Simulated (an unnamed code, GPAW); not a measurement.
**Geometry or basis: what sets the conductance of a Na chain with one Cu atom in line**

Wanted: T(E) of a Na chain with one Cu atom in line at a relaxed geometry in two programs, beside the unrelaxed structure.

Method: unnamed-code plane waves; relaxation of the junction with the lead ends held; PAW set soft_1, in the first sound run; inputs show where later runs differ, in GPAW 26.7.0 and the unnamed code.

### 1. Set-up

The cell holds 15 atoms: 14 Na and 1 Cu. Cell: a = 9.000 Å, b = 9.000 Å, c = 48.325 Å, α = 90.0°, β = 90.0°, γ = 90.0°. Regions: left lead, 7 atoms (7 Na); channel, 1 atom (1 Cu); right lead, 7 atoms (7 Na). Vacuum lies along a and b. The structure is stacked along c, and the current runs across the ab planes.

### 2. Relaxation

Transmission follows bond lengths closely, so the atoms between the held lead ends are relaxed first, from a slightly shaken start that lets symmetry break.

input.yaml reads:

```yaml
crystal:
  lattice:
    - [9.0, 0.0, 0.0]
    - [0.0, 9.0, 0.0]
    - [0.0, 0.0, 48.3254]
  atoms:
    - { symbol: Na, position: [0.5, 0.5, 0.0341435353] }
    - { symbol: Na, position: [0.5, 0.5, 0.1024306059] }
    - { symbol: Na, position: [0.5, 0.5, 0.1707176764] }
    - { symbol: Na, position: [0.5, 0.5, 0.239004747] }
    - { symbol: Na, position: [0.5, 0.5, 0.3072918176] }
    - { symbol: Na, position: [0.4952304233, 0.4968781743, 0.3758234417] }
    - { symbol: Na, position: [0.4982530446, 0.501752054, 0.4443671384] }
    - { symbol: Cu, position: [0.4951882287, 0.5033902126, 0.4996302264] }
    - { symbol: Na, position: [0.5069802833, 0.5024289631, 0.5557994412] }
    - { symbol: Na, position: [0.500671626, 0.5007165931, 0.6246256739] }
    - { symbol: Na, position: [0.5, 0.5, 0.6927081824] }
    - { symbol: Na, position: [0.5, 0.5, 0.760995253] }
    - { symbol: Na, position: [0.5, 0.5, 0.8292823236] }
    - { symbol: Na, position: [0.5, 0.5, 0.8975693941] }
    - { symbol: Na, position: [0.5, 0.5, 0.9658564647] }
kpoints:
  mp_grid: { grid: [1, 1, 2] }
hamiltonian:
  xc: pbe
  pseudopotentials: { kind: paw, paw: { folder: soft_1 } }
scf:
  occupations: { method: fermi_dirac, width: 0.1 }
relax:
  f_tol: 0.03
  max_steps: 80
  constraints: [{ sites: [0, 1, 2, 3, 4, 10, 11, 12, 13, 14] }]
```

Run with:

```sh
> dft run input.yaml --threads 4 --pin off --max-ram 8192MiB --backend cpu --events-out ev --progress --plain --runs-dir out
```

Numbers of over 12 decimals in the logs are rounded to 6 here.

Output:

```text
Engine: dft, x86_64-unknown-linux-gnu
Pseudopotentials: kind: paw
Pseudopotential: Na, paw, valence charge 9, recommended cutoff 420 eV (normal), soft_1/Na.paw
Pseudopotential: Cu, paw, valence charge 19, recommended cutoff 420 eV (normal), soft_1/Cu.paw
Functional definition: PBE
  parameter kappa = 0.804
  parameter beta = 0.066725
  exchange = pbe_x(kappa = kappa, mu = beta*pi^2/3)
  correlation = pbe_c(beta = beta)
Crystal: 15 atoms, lattice volume = 3914.357 Å³
Basis set: ecut = 420 eV, 76509 PW (Γ), exchange–correlation on 128×128×648 points (8 copies of the dense FFT grid, shifted against one another)
Bands: 88, of which v1, the nominal top of the filled ones, is band 73 counted from 1 (72 counted from 0)
Symmetry: 1 space group operations
Space group: P1 (ITA 1), of the structure as read, at distance tolerance 1.6e-4 Å
k-points: 2
Non-local potential: Na, projectors of the file, l = 0: 3, l = 1: 2, l = 2: 1
Non-local potential: Cu, projectors of the file, l = 0: 3, l = 1: 2, l = 2: 3, l = 3: 1
PAW form: soft (Blöchl's): semilocal exchange-correlation on the pseudo side does not see the compensation charge
PAW one-centre angular grid: Na, 110 points (default); XC on 64 Gauss nodes
PAW one-centre angular grid: Cu, 590 points (default); XC on 64 Gauss nodes
Initial density: superposition of atomic densities (neutral atoms: chi_scale 0, normalization atom)
Initial wavefunctions: pseudopotential atomic-orbital guess
Functional: x = pbe(κ = 0.804, μ = 0.219515), c = pbe(β = 0.066725)
iter 1 solved again at ethr=1.06e-3 eV; its pass at ethr=3.10e-3 eV (dr2=1.54e0 eV) is discarded
SCF iter   1: F=—  HF=-27425.668286 eV  |F-HF|=—  |Δ(HF+E_count)|=         —  Δρ=2.79e-3  dr2=1.73e0  ethr=1.06e-3  ⟨swp⟩=1.0  Hψ=962  notcnv=0
preconditioner: auto → LDOS  [metal: Δε(μ)=0.163 eV  Ē_g=2.870 eV  σ=0.100 eV  W_gap=0.39  n_scr=252 (ndim 8)  ℏωp=3.0 eV  f_vac=0.646  D(μ)=8.69/eV (n_scr^D=8)  β→1.0]
SCF iter   2: F=—  HF=-27425.455561 eV  |F-HF|=—  |Δ(HF+E_count)|=   2.13e-1  Δρ=2.32e-3  dr2=1.79e-1  ethr=1.06e-3  ⟨swp⟩=7.5  Hψ=543  notcnv=0  defer=4
SCF iter   3: F=—  HF=-27427.065552 eV  |F-HF|=—  |Δ(HF+E_count)|=    1.61e0  Δρ=5.83e-2  dr2=1.69e2  ethr=1.24e-4  ⟨swp⟩=6.5  Hψ=505  notcnv=0  defer=1  recentre
SCF iter   4: F=—  HF=-27425.448601 eV  |F-HF|=—  |Δ(HF+E_count)|=    1.62e0  Δρ=5.76e-4  dr2=4.16e-2  ethr=1.24e-4  ⟨swp⟩=4.0  Hψ=435  notcnv=0
SCF iter   5: F=—  HF=-27425.462085 eV  |F-HF|=—  |Δ(HF+E_count)|=   1.35e-2  Δρ=5.37e-4  dr2=1.84e-2  ethr=2.87e-5  ⟨swp⟩=2.0  Hψ=245  notcnv=0
SCF iter   6: F=—  HF=-27425.467703 eV  |F-HF|=—  |Δ(HF+E_count)|=   5.62e-3  Δρ=5.69e-4  dr2=2.43e-2  ethr=1.27e-5  ⟨swp⟩=2.0  Hψ=202  notcnv=0
SCF iter   7: F=—  HF=-27425.468285 eV  |F-HF|=—  |Δ(HF+E_count)|=   5.82e-4  Δρ=6.34e-4  dr2=2.37e-2  ethr=1.27e-5  ⟨swp⟩=1.0  Hψ=176  notcnv=0
SCF iter   8: F=—  HF=-27425.467722 eV  |F-HF|=—  |Δ(HF+E_count)|=   5.63e-4  Δρ=5.87e-4  dr2=1.96e-2  ethr=1.27e-5  ⟨swp⟩=1.0  Hψ=176  notcnv=0
SCF iter   9: F=—  HF=-27425.466897 eV  |F-HF|=—  |Δ(HF+E_count)|=   8.25e-4  Δρ=5.07e-4  dr2=1.48e-2  ethr=1.27e-5  ⟨swp⟩=1.0  Hψ=176  notcnv=0
SCF iter  10: F=—  HF=-27425.466143 eV  |F-HF|=—  |Δ(HF+E_count)|=   7.54e-4  Δρ=4.26e-4  dr2=1.05e-2  ethr=1.02e-5  ⟨swp⟩=1.0  Hψ=176  notcnv=0
SCF iter  11: F=—  HF=-27425.464486 eV  |F-HF|=—  |Δ(HF+E_count)|=   1.66e-3  Δρ=8.77e-5  dr2=8.14e-4  ethr=7.22e-6  ⟨swp⟩=2.0  Hψ=188  notcnv=0
SCF iter  12: F=—  HF=-27425.464291 eV  |F-HF|=—  |Δ(HF+E_count)|=   1.95e-4  Δρ=3.34e-5  dr2=8.13e-5  ethr=5.61e-7  ⟨swp⟩=2.5  Hψ=220  notcnv=0
SCF iter  13: F=-27425.464367 eV  HF=-27425.464357 eV  |F-HF|=1.06e-5  |Δ(HF+E_count)|=   6.54e-5  Δρ=8.48e-6  dr2=1.10e-5  ethr=1.55e-8  ⟨swp⟩=4.0  Hψ=724  notcnv=0
SCF 1 converged in 13 iterations: F = -27425.464367 eV  dr2 = 1.10e-5
  greatest PAW one-centre occupation: 1.000 electrons in one spin orbital (limit 2), on the Cu atom at site 7 (counted from 0), in its partial waves of l = 0
relax step   1: F+E_penalty+E_count = -27425.46436721 eV  Δ(F+E_penalty+E_count) = +0.000e0 eV  max|allowed force component| = 7.590e-2 eV/Å  Δτ_max = 0.0000 Å  (13 SCF iters, dr2 threshold 2.25e-5 eV, accepted)
Initial density: handed on by an earlier stage of this run
Initial wavefunctions: those handed on with the density
iter 1 solved again at ethr=5.81e-8 eV; its pass at ethr=3.10e-3 eV (dr2=8.43e-5 eV) is discarded
SCF iter   1: F=—  HF=-27425.465287 eV  |F-HF|=—  |Δ(HF+E_count)|=         —  Δρ=3.26e-5  dr2=9.05e-5  ethr=5.81e-8  ⟨swp⟩=2.0  Hψ=470  notcnv=0
preconditioner: auto → LDOS  [metal: Δε(μ)=0.121 eV  Ē_g=2.401 eV  σ=0.100 eV  W_gap=0.29  n_scr=252 (ndim 8)  ℏωp=3.0 eV  f_vac=0.676  D(μ)=8.46/eV (n_scr^D=8)  β→1.0]
SCF iter   2: F=—  HF=-27425.465083 eV  |F-HF|=—  |Δ(HF+E_count)|=   2.04e-4  Δρ=1.83e-5  dr2=3.84e-5  ethr=5.81e-8  ⟨swp⟩=3.0  Hψ=325  notcnv=0
SCF iter   3: F=—  HF=-27425.465078 eV  |F-HF|=—  |Δ(HF+E_count)|=   5.32e-6  Δρ=8.96e-6  dr2=6.05e-6  ethr=2.65e-8  ⟨swp⟩=3.0  Hψ=324  notcnv=0
SCF iter   4: F=—  HF=-27425.465078 eV  |F-HF|=—  |Δ(HF+E_count)|=   5.63e-8  Δρ=1.09e-5  dr2=3.22e-6  ethr=4.17e-9  ⟨swp⟩=3.0  Hψ=327  notcnv=0
SCF iter   5: F=—  HF=-27425.465077 eV  |F-HF|=—  |Δ(HF+E_count)|=   5.38e-7  Δρ=2.39e-6  dr2=4.28e-7  ethr=2.22e-9  ⟨swp⟩=2.0  Hψ=308  notcnv=0
SCF iter   6: F=-27425.465078 eV  HF=-27425.465078 eV  |F-HF|=2.28e-8  |Δ(HF+E_count)|=   1.11e-7  Δρ=7.63e-7  dr2=9.04e-8  ethr=6.90e-11  ⟨swp⟩=4.5  Hψ=595  notcnv=0
SCF 2 converged in 6 iterations: F = -27425.465078 eV  dr2 = 9.04e-8
relax step   2: F+E_penalty+E_count = -27425.46507756 eV  Δ(F+E_penalty+E_count) = -7.104e-4 eV  max|allowed force component| = 5.509e-2 eV/Å  Δτ_max = 0.0075 Å  (6 SCF iters, accepted)
SCF iter   1: F=—  HF=-27425.475385 eV  |F-HF|=—  |Δ(HF+E_count)|=         —  Δρ=8.27e-4  dr2=3.76e-2  ethr=2.44e-4  ⟨swp⟩=4.0  Hψ=467  notcnv=0
preconditioner: auto → LDOS  [metal: Δε(μ)=0.119 eV  Ē_g=2.380 eV  σ=0.100 eV  W_gap=0.29  n_scr=252 (ndim 8)  ℏωp=3.0 eV  f_vac=0.676  D(μ)=8.48/eV (n_scr^D=8)  β→1.0]
SCF iter   2: F=—  HF=-27425.478747 eV  |F-HF|=—  |Δ(HF+E_count)|=   3.36e-3  Δρ=1.08e-3  dr2=3.89e-2  ethr=2.59e-5  ⟨swp⟩=3.0  Hψ=350  notcnv=0
SCF iter   3: F=—  HF=-27425.474940 eV  |F-HF|=—  |Δ(HF+E_count)|=   3.81e-3  Δρ=8.70e-4  dr2=1.89e-2  ethr=2.59e-5  ⟨swp⟩=3.0  Hψ=314  notcnv=0
SCF iter   4: F=—  HF=-27425.471043 eV  |F-HF|=—  |Δ(HF+E_count)|=   3.90e-3  Δρ=1.02e-4  dr2=7.53e-4  ethr=1.31e-5  ⟨swp⟩=2.0  Hψ=336  notcnv=0
SCF iter   5: F=—  HF=-27425.471130 eV  |F-HF|=—  |Δ(HF+E_count)|=   8.68e-5  Δρ=2.48e-5  dr2=1.17e-4  ethr=5.19e-7  ⟨swp⟩=2.0  Hψ=324  notcnv=0
SCF iter   6: F=—  HF=-27425.471184 eV  |F-HF|=—  |Δ(HF+E_count)|=   5.40e-5  Δρ=6.66e-6  dr2=5.87e-6  ethr=8.07e-8  ⟨swp⟩=2.0  Hψ=203  notcnv=0
SCF iter   7: F=—  HF=-27425.471317 eV  |F-HF|=—  |Δ(HF+E_count)|=   1.33e-4  Δρ=3.33e-6  dr2=2.11e-6  ethr=4.05e-9  ⟨swp⟩=3.0  Hψ=312  notcnv=0
SCF iter   8: F=—  HF=-27425.471318 eV  |F-HF|=—  |Δ(HF+E_count)|=   1.23e-6  Δρ=2.05e-6  dr2=5.04e-7  ethr=1.46e-9  ⟨swp⟩=3.0  Hψ=210  notcnv=0
SCF iter   9: F=-27425.471318 eV  HF=-27425.471319 eV  |F-HF|=1.59e-8  |Δ(HF+E_count)|=   2.05e-8  Δρ=4.68e-7  dr2=4.19e-8  ethr=6.90e-11  ⟨swp⟩=4.0  Hψ=720  notcnv=0
SCF 3 converged in 9 iterations: F = -27425.471318 eV  dr2 = 4.19e-8
relax step   3: F+E_penalty+E_count = -27425.47131849 eV  Δ(F+E_penalty+E_count) = -6.241e-3 eV  max|allowed force component| = 3.535e-2 eV/Å  Δτ_max = 0.1657 Å  (9 SCF iters, accepted)
[... from here on, the SCF cycles and remarks between the steps are left out ...]
relax step   4: F+E_penalty+E_count = -27425.48495345 eV  Δ(F+E_penalty+E_count) = -1.363e-2 eV  max|allowed force component| = 4.745e-2 eV/Å  Δτ_max = 0.2000 Å  (9 SCF iters, accepted)
relax step   5: F+E_penalty+E_count = -27425.49911645 eV  Δ(F+E_penalty+E_count) = -1.416e-2 eV  max|allowed force component| = 5.882e-2 eV/Å  Δτ_max = 0.1952 Å  (8 SCF iters, dr2 threshold 9.27e-7 eV, accepted)
relax step   6: F+E_penalty+E_count = -27425.50842580 eV  Δ(F+E_penalty+E_count) = -9.309e-3 eV  max|allowed force component| = 4.982e-2 eV/Å  Δτ_max = 0.1944 Å  (8 SCF iters, dr2 threshold 3.46e-6 eV, accepted)
relax step   7: F+E_penalty+E_count = -27425.51064846 eV  Δ(F+E_penalty+E_count) = -2.223e-3 eV  max|allowed force component| = 1.297e-2 eV/Å  Δτ_max = 0.0565 Å  (6 SCF iters, dr2 threshold 1.78e-6 eV, accepted)
relax step   8: F+E_penalty+E_count = -27425.51064887 eV  Δ(F+E_penalty+E_count) = -4.146e-7 eV  max|allowed force component| = 1.315e-2 eV/Å  Δτ_max = 0.0000 Å  (5 SCF iters, accepted)
relax step   9: F+E_penalty+E_count = -27425.51103483 eV  Δ(F+E_penalty+E_count) = -3.860e-4 eV  max|allowed force component| = 4.030e-3 eV/Å  Δτ_max = 0.0464 Å  (7 SCF iters, accepted)
relax step  10: F+E_penalty+E_count = -27425.51214137 eV  Δ(F+E_penalty+E_count) = -1.107e-3 eV  max|allowed force component| = 1.172e-2 eV/Å  Δτ_max = 0.1559 Å  (9 SCF iters, accepted)
SCF iter   1: F=—  HF=-27425.513115 eV  |F-HF|=—  |Δ(HF+E_count)|=         —  Δρ=7.72e-4  dr2=7.54e-2  ethr=4.80e-4  ⟨swp⟩=6.5  Hψ=390  notcnv=0
preconditioner: auto → LDOS  [metal: Δε(μ)=0.111 eV  Ē_g=2.489 eV  σ=0.100 eV  W_gap=0.27  n_scr=252 (ndim 8)  ℏωp=3.0 eV  f_vac=0.674  D(μ)=8.67/eV (n_scr^D=8)  β→1.0]
SCF iter   2: F=—  HF=-27425.521990 eV  |F-HF|=—  |Δ(HF+E_count)|=   8.88e-3  Δρ=1.06e-3  dr2=7.54e-2  ethr=5.20e-5  ⟨swp⟩=2.5  Hψ=365  notcnv=0
SCF iter   3: F=—  HF=-27425.522010 eV  |F-HF|=—  |Δ(HF+E_count)|=   2.06e-5  Δρ=1.25e-3  dr2=4.31e-2  ethr=5.20e-5  ⟨swp⟩=2.0  Hψ=308  notcnv=0
SCF iter   4: F=—  HF=-27425.513591 eV  |F-HF|=—  |Δ(HF+E_count)|=   8.42e-3  Δρ=7.52e-5  dr2=4.88e-3  ethr=2.97e-5  ⟨swp⟩=2.0  Hψ=336  notcnv=0
SCF iter   5: F=—  HF=-27425.513697 eV  |F-HF|=—  |Δ(HF+E_count)|=   1.06e-4  Δρ=3.18e-5  dr2=7.32e-5  ethr=3.36e-6  ⟨swp⟩=1.0  Hψ=176  notcnv=0
SCF iter   6: F=—  HF=-27425.513899 eV  |F-HF|=—  |Δ(HF+E_count)|=   2.02e-4  Δρ=1.94e-5  dr2=8.92e-5  ethr=5.05e-8  ⟨swp⟩=3.0  Hψ=357  notcnv=0
SCF iter   7: F=—  HF=-27425.513904 eV  |F-HF|=—  |Δ(HF+E_count)|=   5.08e-6  Δρ=5.87e-6  dr2=4.84e-6  ethr=5.05e-8  ⟨swp⟩=2.0  Hψ=202  notcnv=0
SCF iter   8: F=—  HF=-27425.513907 eV  |F-HF|=—  |Δ(HF+E_count)|=   2.12e-6  Δρ=3.48e-6  dr2=6.59e-7  ethr=3.34e-9  ⟨swp⟩=2.0  Hψ=324  notcnv=0
SCF iter   9: F=-27425.513907 eV  HF=-27425.513907 eV  |F-HF|=1.70e-8  |Δ(HF+E_count)|=   4.22e-7  Δρ=1.00e-6  dr2=7.10e-8  ethr=6.90e-11  ⟨swp⟩=5.0  Hψ=795  notcnv=0
SCF 11 converged in 9 iterations: F = -27425.513907 eV  dr2 = 7.10e-8
relax step  11: F+E_penalty+E_count = -27425.51390701 eV  Δ(F+E_penalty+E_count) = -1.766e-3 eV  max|allowed force component| = 1.622e-2 eV/Å  Δτ_max = 0.1947 Å  (9 SCF iters, accepted)
SCF converged after 9 iterations
Free energy (F): -27425.513907 eV
Harris-Foulkes:  -27425.513907 eV  (|F-HF|=1.70e-8)
Internal energy: -27425.226034 eV  (E = F + TS)
E sigma→0 (E₀):  -27425.369970 eV
Entropy (-TS):   -0.287873 eV (-19.192 meV/atom)
Fermi energy:    -2.329229 eV
--- Per-component energies (eV) ---
  E_band       = -4621.557526
  E_kinetic    = 1840.779338
  E_local      = -42834.447007  (includes V_loc(G=0)·N_el)
  E_nonlocal   = 4800.347125
  E_hartree    = 17229.508922
  E_xc         = -563.363898
  E_vxc        = -723.370778  (∫ρ·V_xc dr)
  E_paw        = -5941.682998  (= ΣΔE_a)
  E_vpaw       = -2163.888695  (= ΣTr[D̂ρ^β])
  E_aug_tail   = 0.001212  (compensation charges beyond the density's cutoff)
  E_ewald      = -1956.368727
  E_smearing   = -0.287873  (= −TS)
  E_closure    = -0.000000  (closes the sum)
  Σ components = -27425.513907   (vs F -27425.513907, Δ=0.00e0)
--- Forces (eV/Å), atoms counted from 1 ---
  atom   1  Na    -0.00000198    -0.00000226    -0.00297396
  atom   2  Na    -0.00000726    -0.00001063     0.00340350
  atom   3  Na     0.00030416     0.00034208    -0.00413464
  atom   4  Na    -0.00195799    -0.00188274     0.00495272
  atom   5  Na     0.00616793     0.00390553     0.07207351
  atom   6  Na    -0.00074012    -0.00396659    -0.00125714
  atom   7  Na    -0.01347313     0.00364225     0.00839416
  atom   8  Cu     0.01622478    -0.00280209    -0.00484159
  atom   9  Na    -0.01078284     0.00137024    -0.00446908
  atom  10  Na     0.00205389    -0.00076595     0.00075703
  atom  11  Na     0.00279742     0.00030607    -0.07037806
  atom  12  Na    -0.00062447    -0.00017050    -0.00527719
  atom  13  Na     0.00007639     0.00002989     0.00424687
  atom  14  Na    -0.00000096    -0.00000090    -0.00345490
  atom  15  Na    -0.00000032     0.00000002     0.00298618
  max |Σ_I F_I| component: 3.55e-5 eV/Å
--- Relaxed structure (11 steps of the walk, 11 accepted, 0 SCFs on fresh bases) ---
  F+E_penalty+E_count = -27425.51390701 eV   max|allowed force component| = 1.622e-2 eV/Å
  atoms:
    - { symbol: Na, position: [0.5, 0.5, 0.0341435353] }
    - { symbol: Na, position: [0.5, 0.5, 0.102431] }
    - { symbol: Na, position: [0.5, 0.5, 0.170718] }
    - { symbol: Na, position: [0.5, 0.5, 0.239005] }
    - { symbol: Na, position: [0.5, 0.5, 0.3072918176] }
    - { symbol: Na, position: [0.462928, 0.458995, 0.377476] }
    - { symbol: Na, position: [0.506460, 0.495850, 0.448862] }
    - { symbol: Cu, position: [0.368314, 0.533885, 0.499059] }
    - { symbol: Na, position: [0.504986, 0.503390, 0.549507] }
    - { symbol: Na, position: [0.490373, 0.496496, 0.621726] }
    - { symbol: Na, position: [0.5, 0.5, 0.692708] }
    - { symbol: Na, position: [0.5, 0.5, 0.760995253] }
    - { symbol: Na, position: [0.5, 0.5, 0.8292823236] }
    - { symbol: Na, position: [0.5, 0.5, 0.8975693941] }
    - { symbol: Na, position: [0.5, 0.5, 0.9658564647] }
```

It took 75 s on 4 threads of Intel Xeon Platinum 8559C (Emerald Rapids), shared host; peak memory 3.7 GiB; 4.7 min of CPU time.

The steps of the relaxation:

| step | energy less that of the first step (eV) | largest force component (eV/Å) |
| --- | --- | --- |
| 1 | 0.0000 | 0.0759 |
| 2 | -0.0007 | 0.0551 |
| 3 | -0.0070 | 0.0354 |
| 4 | -0.0206 | 0.0475 |
| 5 | -0.0347 | 0.0588 |
| 6 | -0.0441 | 0.0498 |
| 7 | -0.0463 | 0.0130 |
| 8 | -0.0463 | 0.0131 |
| 9 | -0.0467 | 0.0040 |
| 10 | -0.0478 | 0.0117 |
| 11 | -0.0495 | 0.0162 |

The atoms that moved most (Å):

| atom | dx | dy | dz | length |
| --- | --- | --- | --- | --- |
| Cu8 | -1.142 | 0.274 | -0.028 | 1.175 |
| Na6 | -0.291 | -0.341 | 0.080 | 0.455 |
| Na9 | -0.018 | 0.009 | -0.304 | 0.305 |
| Na7 | 0.074 | -0.053 | 0.217 | 0.235 |
| Na10 | -0.093 | -0.038 | -0.140 | 0.172 |

The relaxed structure:

```cif
data_structure
_symmetry_space_group_name_H-M 'P 1'
_symmetry_Int_Tables_number 1
_cell_length_a 9.0000
_cell_length_b 9.0000
_cell_length_c 48.3254
_cell_angle_alpha 90.000
_cell_angle_beta 90.000
_cell_angle_gamma 90.000
_cell_volume 3914.36
loop_
_atom_site_label
_atom_site_type_symbol
_atom_site_fract_x
_atom_site_fract_y
_atom_site_fract_z
_atom_site_occupancy
Na1 Na 0.50000 0.50000 0.03414 1
Na2 Na 0.50000 0.50000 0.10243 1
Na3 Na 0.50000 0.50000 0.17072 1
Na4 Na 0.50000 0.50000 0.23900 1
Na5 Na 0.50000 0.50000 0.30729 1
Na6 Na 0.46293 0.45899 0.37748 1
Na7 Na 0.50646 0.49585 0.44886 1
Cu8 Cu 0.36831 0.53389 0.49906 1
Na9 Na 0.50499 0.50339 0.54951 1
Na10 Na 0.49037 0.49650 0.62173 1
Na11 Na 0.50000 0.50000 0.69271 1
Na12 Na 0.50000 0.50000 0.76100 1
Na13 Na 0.50000 0.50000 0.82928 1
Na14 Na 0.50000 0.50000 0.89757 1
Na15 Na 0.50000 0.50000 0.96586 1
```

This step gave:

```yaml
free_energy: -27425.5139 eV
smearing_term_ts: 0.2879 eV
symmetry_operations: 1
```

The relaxation lowered the energy of the cell by 0.0495 eV.

(Continued in part 2 of 3.)

[Logs are printed without paths, hosts, clocks, repeated set-up lines and the standing remarks that a program may print on its own settings, such as how far it seeks lower states.]

[Hosts, paths, dates, database ids (printed as entryN), source tags and the programs' standing remarks are cut or masked in the printed files.]
